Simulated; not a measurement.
# MgHF (built on the sites of a database entry of BaHI): phonon inputs changed, part 2 of 3

Wanted: the effect of changed and faulty phonon settings on MgHF (built on the sites of a database entry of BaHI).

DFT PBEsol, scalar-relativistic, plane waves, PAW.

So far. Step 2 (Linear response at the zone centre): Before it was imposed, the acoustic sum rule was missed by 2.1e-4 eV/Å² and the charge sum rule by 0.0020 e. Small misses are needed for a sound result but don't prove that mesh and cutoff are converged. The lowest optical mode is imaginary, 136.2i cm⁻¹, so the energy falls along it.

The structure was built from a prototype and need not be the compound's stable phase.

## 3. Response at finite wavevector

Stability and thermal properties need the whole zone. Linear response on a 4×4×2 q mesh gives force constants as far as a supercell of that size would, and the tensors from the zone-centre run are typed in so that the long-range dipole term is interpolated apart.

Input file input.yaml:

```yaml
crystal:
  lattice:
    - [3.2471482844, 0.0, 0.0]
    - [0.0, 3.2471482844, 0.0]
    - [0.0, 0.0, 5.0382183931]
  atoms:
    - { symbol: Mg, position: [0.0, 0.5, 0.2243332709] }
    - { symbol: Mg, position: [0.5, 0.0, 0.7756667291] }
    - { symbol: H, position: [0.0, 0.0, 0.0] }
    - { symbol: H, position: [0.5, 0.5, 0.0] }
    - { symbol: F, position: [0.0, 0.5, 0.6168861077] }
    - { symbol: F, position: [0.5, 0.0, 0.3831138923] }
kpoints:
  mp_grid: { grid: [8, 8, 6] }
hamiltonian:
  xc: pbesol
scf:
  occupations: { method: fixed }
output:
  eigenvalues: true
phonons:
  method: dfpt
  qmesh: [4, 4, 2]
  temperatures: { t_max: 1000, t_step: 50 }
  qpath:
    path:
      - [[0.0, 0.0, 0.0], [0.0, 0.5, 0.0], [0.5, 0.5, 0.0], [0.0, 0.0, 0.0], [0.0, 0.0, 0.5], [0.0, 0.5, 0.5], [0.5, 0.5, 0.5], [0.0, 0.0, 0.5]]
      - [[0.0, 0.5, 0.0], [0.0, 0.5, 0.5]]
      - [[0.5, 0.5, 0.0], [0.5, 0.5, 0.5]]
    npoints: 10
  non_analytic_term:
    high_frequency_dielectric_tensor: [[3.2524, 0.0, 0.0], [0.0, 3.2524, 0.0], [0.0, 0.0, 2.8698]]
    born_effective_charges:
      - { species: Mg, tensor: [[2.0826, 0.0, 0.0], [0.0, 2.0826, 0.0], [0.0, 0.0, 2.0599]] }
      - { species: Mg, tensor: [[2.0826, 0.0, 0.0], [0.0, 2.0826, 0.0], [0.0, 0.0, 2.0599]] }
      - { species: H, tensor: [[-0.8863, 0.0, 0.0], [0.0, -0.8863, 0.0], [0.0, 0.0, -0.6063]] }
      - { species: H, tensor: [[-0.8863, 0.0, 0.0], [0.0, -0.8863, 0.0], [0.0, 0.0, -0.6063]] }
      - { species: F, tensor: [[-1.1963, 0.0, 0.0], [0.0, -1.1963, 0.0], [0.0, 0.0, -1.4535]] }
      - { species: F, tensor: [[-1.1963, 0.0, 0.0], [0.0, -1.1963, 0.0], [0.0, 0.0, -1.4535]] }
    source: "zone-centre run at this cell"
```

Launch:

```sh
$ dft run input.yaml --threads 8 --pin off --max-ram 14336MiB --backend cpu --events-out ev --progress --plain --runs-dir out
```

Numbers of over 12 decimals in the logs are rounded to 6 here.

What it wrote:

```text
Warning: phonons: the dynamical matrix that this run interpolates holds no multipole term above the dipole-dipole one, and a site of this crystal is no centre of inversion, so its interpolated transverse optical and acoustic branches and sound speeds can stay off near Gamma, and the density of states and the thermodynamics with them. What a run solves at a wave vector of phonons.qpoints, Gamma apart, where the deck admits one, is free of this, and under fd what a larger phonons.supercell samples
[...]
Crystal: 6 atoms, lattice volume = 53.123 Å³
Basis set: ecut = 420 eV, 1057 PW (Γ), exchange–correlation on 48×48×72 points (8 copies of the dense FFT grid, shifted against one another)
Bands: 24, of which v1, the nominal top of the filled ones, is band 18 counted from 1 (17 counted from 0)
Symmetry: 16 space group operations
k-points: 60 of 384
[...]
SCF iter   1: F=—  HF=-5460.705080 eV  |F-HF|=—  |Δ(HF+E_count)|=         —  Δρ=1.26e-2  dr2=4.57e-2  ethr=1.77e-3  ⟨swp⟩=4.9  Hψ=5745  notcnv=0  defer=234
[...]
SCF iter   8: F=-5460.690509 eV  HF=-5460.690509 eV  |F-HF|=2.73e-12  |Δ(HF+E_count)|=  1.01e-10  Δρ=1.00e-7  dr2=2.49e-12  ethr=1.00e-12  ⟨swp⟩=9.3  Hψ=9127  notcnv=0
SCF 1 converged in 8 iterations: F = -5460.690509 eV  dr2 = 2.49e-12
[...]
NSCF: frozen V_eff on 60 k-points
[...]
DFPT response loops at q = (0, 0, 0) (fractional): preconditioner auto → Resta (q_TF=auto, 2.557 Å⁻¹)  ε∞=7.7 (no band partly filled); β = 1.00, the filter's whole step (`scf.mixing.beta` (0.50) is not read by the response loops at its default; to damp them type it under 1.00, their step now; it binds the ground state too); Broyden in place of MSR1
[...]
SCF converged after 8 iterations
Free energy (F): -5460.690509 eV
[...]
Internal energy: -5460.690509 eV  (E = F + TS)
E sigma→0 (E₀):  -5460.690509 eV
Fermi energy:    7.287067 eV
[...]
--- Band table (eV; the first three rows and the last of 60) ---
  k-point 0: bands = [... 14 lower, 1.8331, 2.5411, 2.5411, 7.1969, 11.0421, 11.6901, 15.0137, 15.0137, ... 2 higher]
  k-point 1: bands = [... 14 lower, 2.0443, 2.5348, 2.5348, 7.2189, 9.8814, 12.9569, 14.9703, 14.9703, ... 2 higher]
  k-point 2: bands = [... 14 lower, 2.5201, 2.5219, 2.5219, 7.2640, 8.7603, 14.4323, 14.8880, 14.8880, ... 2 higher]
  k-point 59: bands = [... 14 lower, 1.6439, 1.6439, 4.5439, 4.5439, 10.6511, 10.6511, 14.7646, 14.7646, ... 2 higher]
--- Phonons (Γ-DFPT): 6 representative perturbations + reference (Σ response iterations 22) ---
  ASR residual: 2.139e-4 → 0.000e0 eV/Å²; symmetrization residual: 9.049e-7 eV/Å²
  ASR residual per site (eV/Å²): 5.25e-5 5.25e-5 1.63e-5 1.63e-5 2.14e-4 2.14e-4
[...]
--- Phonons (arbitrary-q DFPT): 12 irreducible q on the 4×4×2 mesh ---
  q = [0.0000, 0.0000, 0.0000] (star 1, of the zone-centre solve; hermiticity 1.56e-7, symmetrization 1.87e-13): -136.22 -136.22 -0.00 -0.00 0.00 109.40 109.40 290.56 290.56 382.36 396.39 432.35 865.30 913.07 913.07 1225.16 1348.00 1348.00
  q = [0.0000, 0.0000, -0.5000] (star 1, 6 solved perturbations in 480 linear systems a pass and spin channel, the states on 100 of 384 k-point pairs; hermiticity 4.64e-8, symmetrization 2.47e-13): -132.32 -132.32 -78.56 -78.56 147.99 147.99 215.01 283.01 283.01 351.25 396.07 573.63 872.34 913.08 913.08 1325.83 1347.90 1347.90
  q = [0.0000, 0.2500, 0.0000] (star 4, 9 solved perturbations on 160 of 384 k-point pairs; hermiticity 1.54e-7, symmetrization 3.12e-14): -67.18 36.77 80.80 81.09 101.46 210.65 258.52 265.19 298.29 372.00 387.70 417.00 963.38 1024.99 1191.78 1198.64 1312.38 1323.91
[...]
sum rule: each row above includes the acoustic sum rule's correction from the zone centre's row sums; it moved no ω² by more than (2.10 cm⁻¹)²
  mesh force constants: q→R imaginary residual 2.38e-18; ASR residual 2.139e-4 → 0.000e0 eV/Å²; symmetrization residual 8.882e-16 eV/Å²
  interpolated dispersion: 94 rows × 18 modes
  density of states and harmonic sums: on the 20×20×12 q-mesh, interpolated from the force constants of a 4×4×2 supercell (with the dipole–dipole term of supplied tensors)
  largest difference from the sums on the solved wave vectors: F 1.40e-2 eV, S 2.09e-5 and C_V 6.52e-6 eV/K
  zero-point energy: 0.589522 eV/cell   skipped modes (ω ≤ 0): 765, of them read as no rigid motion or as one in doubt: 762 (1.578e0 modes/cell left out, lowest -220.78 cm⁻¹)   left out of the sums: 8.77e-2 of the cell's modes: C_V's classical limit lies that fraction below 3 k_B per atom; for a crystal, a wire or a layer, F and S can be off by more, and a phonons.interpolated_qmesh denser along its periods is the remedy for the sampling
```

Wall time 59 s (8 threads of AMD EPYC 9R45, shared host); peak memory 1.1 GiB.

Numbers from this step:

```
sum-rule residual before enforcement                    : 2.14e-4 eV/Å²
lowest frequency on the path                            : -220.8 cm⁻¹
highest frequency on the path or at a solved wavevector : 1415 cm⁻¹
lowest mode on the q mesh (acoustic modes at Γ apart)   : -220.8 cm⁻¹
```

Frequencies (cm⁻¹) solved at each irreducible wavevector; negative means imaginary. Frequencies by wavevector, by row:

| q in reciprocal lattice units | star | mode 1 | mode 2 | mode 3 | mode 4 | mode 16 | mode 17 | mode 18 |
| --- | --- | --- | --- | --- | --- | --- | --- | --- |
| 0 0 0 | 1 | -136.2 | -136.2 | 0 | 0 | 1225 | 1348 | 1348 |
| 0 0 -0.5 | 1 | -132.3 | -132.3 | -78.6 | -78.6 | 1326 | 1348 | 1348 |
| 0 0.25 0 | 4 | -67.2 | 36.8 | 80.8 | 81.1 | 1199 | 1312 | 1324 |
| 0 0.25 -0.5 | 4 | -115.9 | -61.4 | 17.2 | 139.2 | 1246 | 1312 | 1323 |
| 0 -0.5 0 | 2 | 82.7 | 82.7 | 95.5 | 95.5 | 1201 | 1264 | 1264 |
| 0 -0.5 -0.5 | 2 | -55.1 | -55.1 | 88.7 | 88.7 | 1201 | 1257 | 1257 |
| 0.25 0.25 0 | 4 | -189.3 | 84.6 | 129.2 | 134.8 | 1167 | 1310 | 1382 |
| 0.25 0.25 -0.5 | 4 | -147.4 | 76.9 | 98 | 99.6 | 1197 | 1291 | 1381 |
| 0.25 -0.5 0 | 4 | -144.8 | -144.8 | 163.8 | 163.8 | 1098 | 1375 | 1375 |
| 0.25 -0.5 -0.5 | 4 | -127.5 | -127.5 | 130.4 | 130.4 | 1104 | 1371 | 1371 |
| -0.5 -0.5 0 | 1 | -220.8 | -220.8 | 211.9 | 211.9 | 1096 | 1415 | 1415 |
| -0.5 -0.5 -0.5 | 1 | -157.5 | -157.5 | 124.8 | 124.8 | 1096 | 1412 | 1412 |

Symmetry leaves 12 wavevectors to solve. The lowest mode among them, the acoustic zeros apart, lies at q = (-0.5, -0.5, 0) and is imaginary, 220.8i cm⁻¹, so the energy falls along it.

## 4. Test: a typed displacement of 0.3 Å

The change under test: a typed displacement of 0.3 Å. A short step drowns in force noise and a long one picks up anharmonic terms. Against the base run the input also has finite displacements, to which this key belongs, in place of linear response, in the unit cell, no typed dielectric and Born tensors and a cap on SCF iterations.

input.yaml, the sections that differ from step 3:

```yaml
scf:
  occupations: { method: fixed }
  max_iter: 50
phonons:
  method: fd
  supercell: [1, 1, 1]
  amplitude: 0.3
# crystal, kpoints, hamiltonian, output: as in step 3
```

What it wrote:

```text
[...]
Crystal: 6 atoms, lattice volume = 53.123 Å³
Basis set: ecut = 420 eV, 1057 PW (Γ), exchange–correlation on 48×48×72 points (8 copies of the dense FFT grid, shifted against one another)
Bands: 24, of which v1, the nominal top of the filled ones, is band 18 counted from 1 (17 counted from 0)
Symmetry: 16 space group operations
k-points: 60 of 384
[...]
SCF iter   1: F=—  HF=-5460.705320 eV  |F-HF|=—  |Δ(HF+E_count)|=         —  Δρ=1.26e-2  dr2=4.57e-2  ethr=1.77e-3  ⟨swp⟩=4.9  Hψ=5745  notcnv=0  defer=234
[...]
SCF iter   7: F=-5460.690509 eV  HF=-5460.690509 eV  |F-HF|=1.24e-10  |Δ(HF+E_count)|=   1.02e-8  Δρ=1.14e-6  dr2=2.71e-10  ethr=2.78e-12  ⟨swp⟩=10.1  Hψ=7294  notcnv=0
SCF 1 converged in 7 iterations: F = -5460.690509 eV  dr2 = 2.71e-10
[...]
WARN: the harmonic batch is taken at displacements of 0.075 Å and a dr2 threshold of 1.0e-9 eV from here on, in place of the typed 0.3 Å and 1.0e-9 eV, a step that its levels, its solves or its constants may not bear out (scf.occupations.method, Limitations)
SCF iter   1: F=—  HF=-5460.705320 eV  |F-HF|=—  |Δ(HF+E_count)|=         —  Δρ=1.26e-2  dr2=4.57e-2  ethr=1.77e-3  ⟨swp⟩=4.9  Hψ=5745  notcnv=0  defer=234
[...]
SCF iter   7: F=-5460.690509 eV  HF=-5460.690509 eV  |F-HF|=1.24e-10  |Δ(HF+E_count)|=   1.02e-8  Δρ=1.14e-6  dr2=2.71e-10  ethr=2.78e-12  ⟨swp⟩=10.1  Hψ=7294  notcnv=0
SCF 2 converged in 7 iterations: F = -5460.690509 eV  dr2 = 2.71e-10
Symmetry: 1 space group operations
k-points: 196 of 384 (time reversal used)
[...]
iter 1 solved again at ethr=5.49e-5 eV; its pass at ethr=3.10e-3 eV (dr2=1.98e-2 eV) is discarded
[...]
SCF iter   9: F=-5460.677530 eV  HF=-5460.677530 eV  |F-HF|=9.09e-13  |Δ(HF+E_count)|=  1.73e-11  Δρ=1.96e-7  dr2=7.55e-12  ethr=1.00e-12  ⟨swp⟩=4.0  Hψ=15358  notcnv=0
SCF 3 converged in 9 iterations: F = -5460.677530 eV  dr2 = 7.55e-12
[...]
Symmetry: 2 space group operations
k-points: 114 of 384 (time reversal used)
[...]
SCF iter   9: F=-5460.677031 eV  HF=-5460.677031 eV  |F-HF|=0.00e0  |Δ(HF+E_count)|=  2.47e-10  Δρ=2.75e-7  dr2=1.36e-11  ethr=1.00e-12  ⟨swp⟩=4.1  Hψ=9354  notcnv=0
SCF 4 converged in 9 iterations: F = -5460.677031 eV  dr2 = 1.36e-11
[...]
SCF iter   9: F=-5460.676087 eV  HF=-5460.676087 eV  |F-HF|=9.09e-13  |Δ(HF+E_count)|=  1.14e-10  Δρ=2.49e-7  dr2=1.34e-11  ethr=1.00e-12  ⟨swp⟩=4.1  Hψ=9245  notcnv=0
SCF 5 converged in 9 iterations: F = -5460.676087 eV  dr2 = 1.34e-11
[...]
SCF iter   9: F=-5460.677371 eV  HF=-5460.677371 eV  |F-HF|=4.55e-12  |Δ(HF+E_count)|=  1.66e-10  Δρ=1.53e-7  dr2=3.00e-12  ethr=1.00e-12  ⟨swp⟩=4.4  Hψ=9351  notcnv=0
SCF 6 converged in 9 iterations: F = -5460.677371 eV  dr2 = 3.00e-12
[...]
SCF iter   9: F=-5460.676590 eV  HF=-5460.676590 eV  |F-HF|=7.28e-12  |Δ(HF+E_count)|=  6.37e-11  Δρ=2.14e-7  dr2=6.64e-12  ethr=1.00e-12  ⟨swp⟩=4.0  Hψ=9317  notcnv=0
SCF 7 converged in 9 iterations: F = -5460.676590 eV  dr2 = 6.64e-12
the harmonic batch is solved at displacements of 0.0375 Å and a dr2 threshold of 1.0e-9 eV too, to whose constants those of 0.075 Å and 1.0e-9 eV are held (scf.occupations.method, Limitations)
[...]
SCF 8 converged in 7 iterations: F = -5460.690509 eV  dr2 = 2.71e-10
[...]
SCF 9 converged in 8 iterations: F = -5460.687270 eV  dr2 = 8.54e-11
[...]
SCF 10 converged in 9 iterations: F = -5460.687091 eV  dr2 = 3.77e-12
[...]
SCF iter   9: F=-5460.686972 eV  HF=-5460.686972 eV  |F-HF|=9.09e-13  |Δ(HF+E_count)|=  6.37e-11  Δρ=1.46e-7  dr2=4.49e-12  ethr=1.00e-12  ⟨swp⟩=4.0  Hψ=9116  notcnv=0
SCF 11 converged in 9 iterations: F = -5460.686972 eV  dr2 = 4.49e-12
[...]
SCF iter   8: F=-5460.687175 eV  HF=-5460.687175 eV  |F-HF|=7.09e-11  |Δ(HF+E_count)|=  8.76e-10  Δρ=7.66e-7  dr2=8.91e-11  ethr=1.00e-12  ⟨swp⟩=3.1  Hψ=11722  notcnv=0
SCF 12 converged in 8 iterations: F = -5460.687175 eV  dr2 = 8.91e-11
[...]
SCF iter   8: F=-5460.687091 eV  HF=-5460.687091 eV  |F-HF|=8.82e-11  |Δ(HF+E_count)|=  7.54e-10  Δρ=7.55e-7  dr2=8.94e-11  ethr=1.00e-12  ⟨swp⟩=3.2  Hψ=11683  notcnv=0
SCF 13 converged in 8 iterations: F = -5460.687091 eV  dr2 = 8.94e-11
the harmonic batch is taken at displacements of 0.0375 Å and a dr2 threshold of 1.0e-9 eV from here on, in place of 0.075 Å and 1.0e-9 eV, a step that its levels, its solves or its constants may not bear out (scf.occupations.method, Limitations); of what is allowed (1 % of a squared frequency or a pattern's product, and what the solves leave) the two part by 1.74
[...]
SCF iter   1: F=—  HF=-5460.705320 eV  |F-HF|=—  |Δ(HF+E_count)|=         —  Δρ=1.26e-2  dr2=4.57e-2  ethr=1.77e-3  ⟨swp⟩=4.9  Hψ=5745  notcnv=0  defer=234
[...]
SCF iter   7: F=-5460.690509 eV  HF=-5460.690509 eV  |F-HF|=1.24e-10  |Δ(HF+E_count)|=   1.02e-8  Δρ=1.14e-6  dr2=2.71e-10  ethr=2.78e-12  ⟨swp⟩=10.1  Hψ=7294  notcnv=0
SCF 14 converged in 7 iterations: F = -5460.690509 eV  dr2 = 2.71e-10
[...]
SCF iter   8: F=-5460.689700 eV  HF=-5460.689700 eV  |F-HF|=1.09e-11  |Δ(HF+E_count)|=  8.64e-11  Δρ=2.85e-7  dr2=2.12e-11  ethr=1.00e-12  ⟨swp⟩=4.3  Hψ=14600  notcnv=0
SCF 15 converged in 8 iterations: F = -5460.689700 eV  dr2 = 2.12e-11
[...]
SCF iter   8: F=-5460.689648 eV  HF=-5460.689648 eV  |F-HF|=2.73e-12  |Δ(HF+E_count)|=  6.32e-10  Δρ=4.98e-7  dr2=5.06e-11  ethr=1.00e-12  ⟨swp⟩=5.0  Hψ=9861  notcnv=0
SCF 16 converged in 8 iterations: F = -5460.689648 eV  dr2 = 5.06e-11
[...]
SCF iter   8: F=-5460.689633 eV  HF=-5460.689633 eV  |F-HF|=5.46e-12  |Δ(HF+E_count)|=  6.63e-10  Δρ=4.78e-7  dr2=4.79e-11  ethr=1.00e-12  ⟨swp⟩=5.0  Hψ=9731  notcnv=0
SCF 17 converged in 8 iterations: F = -5460.689633 eV  dr2 = 4.79e-11
[...]
SCF iter   8: F=-5460.689667 eV  HF=-5460.689667 eV  |F-HF|=7.28e-12  |Δ(HF+E_count)|=  1.91e-11  Δρ=3.04e-7  dr2=1.62e-11  ethr=1.00e-12  ⟨swp⟩=4.9  Hψ=9424  notcnv=0
SCF 18 converged in 8 iterations: F = -5460.689667 eV  dr2 = 1.62e-11
[...]
SCF iter   8: F=-5460.689664 eV  HF=-5460.689664 eV  |F-HF|=9.09e-12  |Δ(HF+E_count)|=  6.37e-12  Δρ=3.15e-7  dr2=1.78e-11  ethr=1.00e-12  ⟨swp⟩=4.9  Hψ=9311  notcnv=0
SCF 19 converged in 8 iterations: F = -5460.689664 eV  dr2 = 1.78e-11
[...]
SCF converged after 7 iterations
Free energy (F): -5460.690509 eV
[...]
Internal energy: -5460.690509 eV  (E = F + TS)
E sigma→0 (E₀):  -5460.690509 eV
Fermi energy:    7.287056 eV
[...]
--- Forces (eV/Å), atoms counted from 1 ---
  atom   1  Mg     0.00000000     0.00000000     0.00002909
  atom   2  Mg     0.00000000     0.00000000    -0.00002909
  atom   3  H      0.00000000     0.00000000     0.00000000
  atom   4  H      0.00000000     0.00000000     0.00000000
  atom   5  F      0.00000000     0.00000000    -0.00042402
  atom   6  F      0.00000000     0.00000000     0.00042402
  max |Σ_I F_I| component: 0.00e0 eV/Å
--- Band table (eV; the first three rows and the last of 60) ---
  k-point 0: bands = [... 14 lower, 1.8331, 2.5411, 2.5411, 7.1969, 11.0421, 11.6901, 15.0137, 15.0137, ... 2 higher]
  k-point 1: bands = [... 14 lower, 2.0443, 2.5348, 2.5348, 7.2189, 9.8814, 12.9569, 14.9703, 14.9703, ... 2 higher]
  k-point 2: bands = [... 14 lower, 2.5201, 2.5219, 2.5219, 7.2640, 8.7603, 14.4323, 14.8880, 14.8880, ... 2 higher]
  k-point 59: bands = [... 14 lower, 1.6439, 1.6439, 4.5439, 4.5439, 10.6511, 10.6511, 14.7646, 14.7646, ... 2 higher]
--- Phonons: 5 displaced members + reference (amplitude 0.01875 Å, Σ member SCF iterations 40) ---
  symmetry images taken by strict's conditions (phonons.symmetry_images: auto; settled by no image being taken that strict refuses)
  ASR residual: 6.866e-4 → 0.000e0 eV/Å²; symmetrization residual: 2.234e-4 eV/Å²
  largest component of a force at the reference: 4.2e-4 eV/Å
  ASR residual per site (eV/Å²): 6.87e-4 6.87e-4 4.10e-4 4.10e-4 3.09e-4 3.09e-4
[...]
```

Wall time 8.8 s (8 threads); peak memory 0.63 GiB; 63 s of CPU time.

This step gave:

```yaml
sum_rule_residual_before_enforcement: 6.87e-4 eV/Å²
```

Without the LO-TO term. Patterns of degenerate modes are one choice out of their space. The modes at Γ (shares of kinetic energy by element, %) (negative means imaginary):

| mode | frequency (cm⁻¹) | symmetry | Mg % | H % | F % |
| --- | --- | --- | --- | --- | --- |
| 1 | -136.2 | Eu | 43 | 0 | 57 |
| 2 | -136.2 | Eu | 43 | 0 | 57 |
| 3 | 0.0 | acoustic | 55 | 2 | 43 |
| 4 | 0.0 | acoustic | 55 | 2 | 43 |
| 5 | 0.0 | acoustic | 55 | 2 | 43 |
| 6 | 109.5 | Eg | 93 | 0 | 6 |
| 7 | 109.5 | Eg | 93 | 0 | 6 |
| 8 | 290.6 | Eg | 6 | 0 | 93 |
| 9 | 290.6 | Eg | 6 | 0 | 93 |
| 10 | 382.4 | A2u | 44 | 0 | 55 |
| 11 | 396.4 | A1g | 12 | 0 | 88 |
| 12 | 432.4 | A1g | 88 | 0 | 12 |
| 13 | 865.6 | B1g | 0 | 100 | 0 |
| 14 | 913.2 | Eu | 3 | 97 | 0 |
| 15 | 913.2 | Eu | 3 | 97 | 0 |
| 16 | 1225.4 | A2u | 1 | 98 | 2 |
| 17 | 1348.0 | Eg | 0 | 100 | 0 |
| 18 | 1348.0 | Eg | 0 | 100 | 0 |

With finite displacements and a typed displacement of 0.3 Å in place of linear response, the modes at Γ move by up to 0.3 cm⁻¹. The program judged the typed step too long and went on with 0.01875 Å, as its log says.

(Continued in part 3 of 3.)

[Logs are printed without paths, hosts, clocks, repeated set-up lines and the standing remarks that a program may print on its own settings, such as how far it seeks lower states.]

[Hosts, paths, dates, database ids (printed as entryN), source tags and the programs' standing remarks are cut or masked in the printed files.]
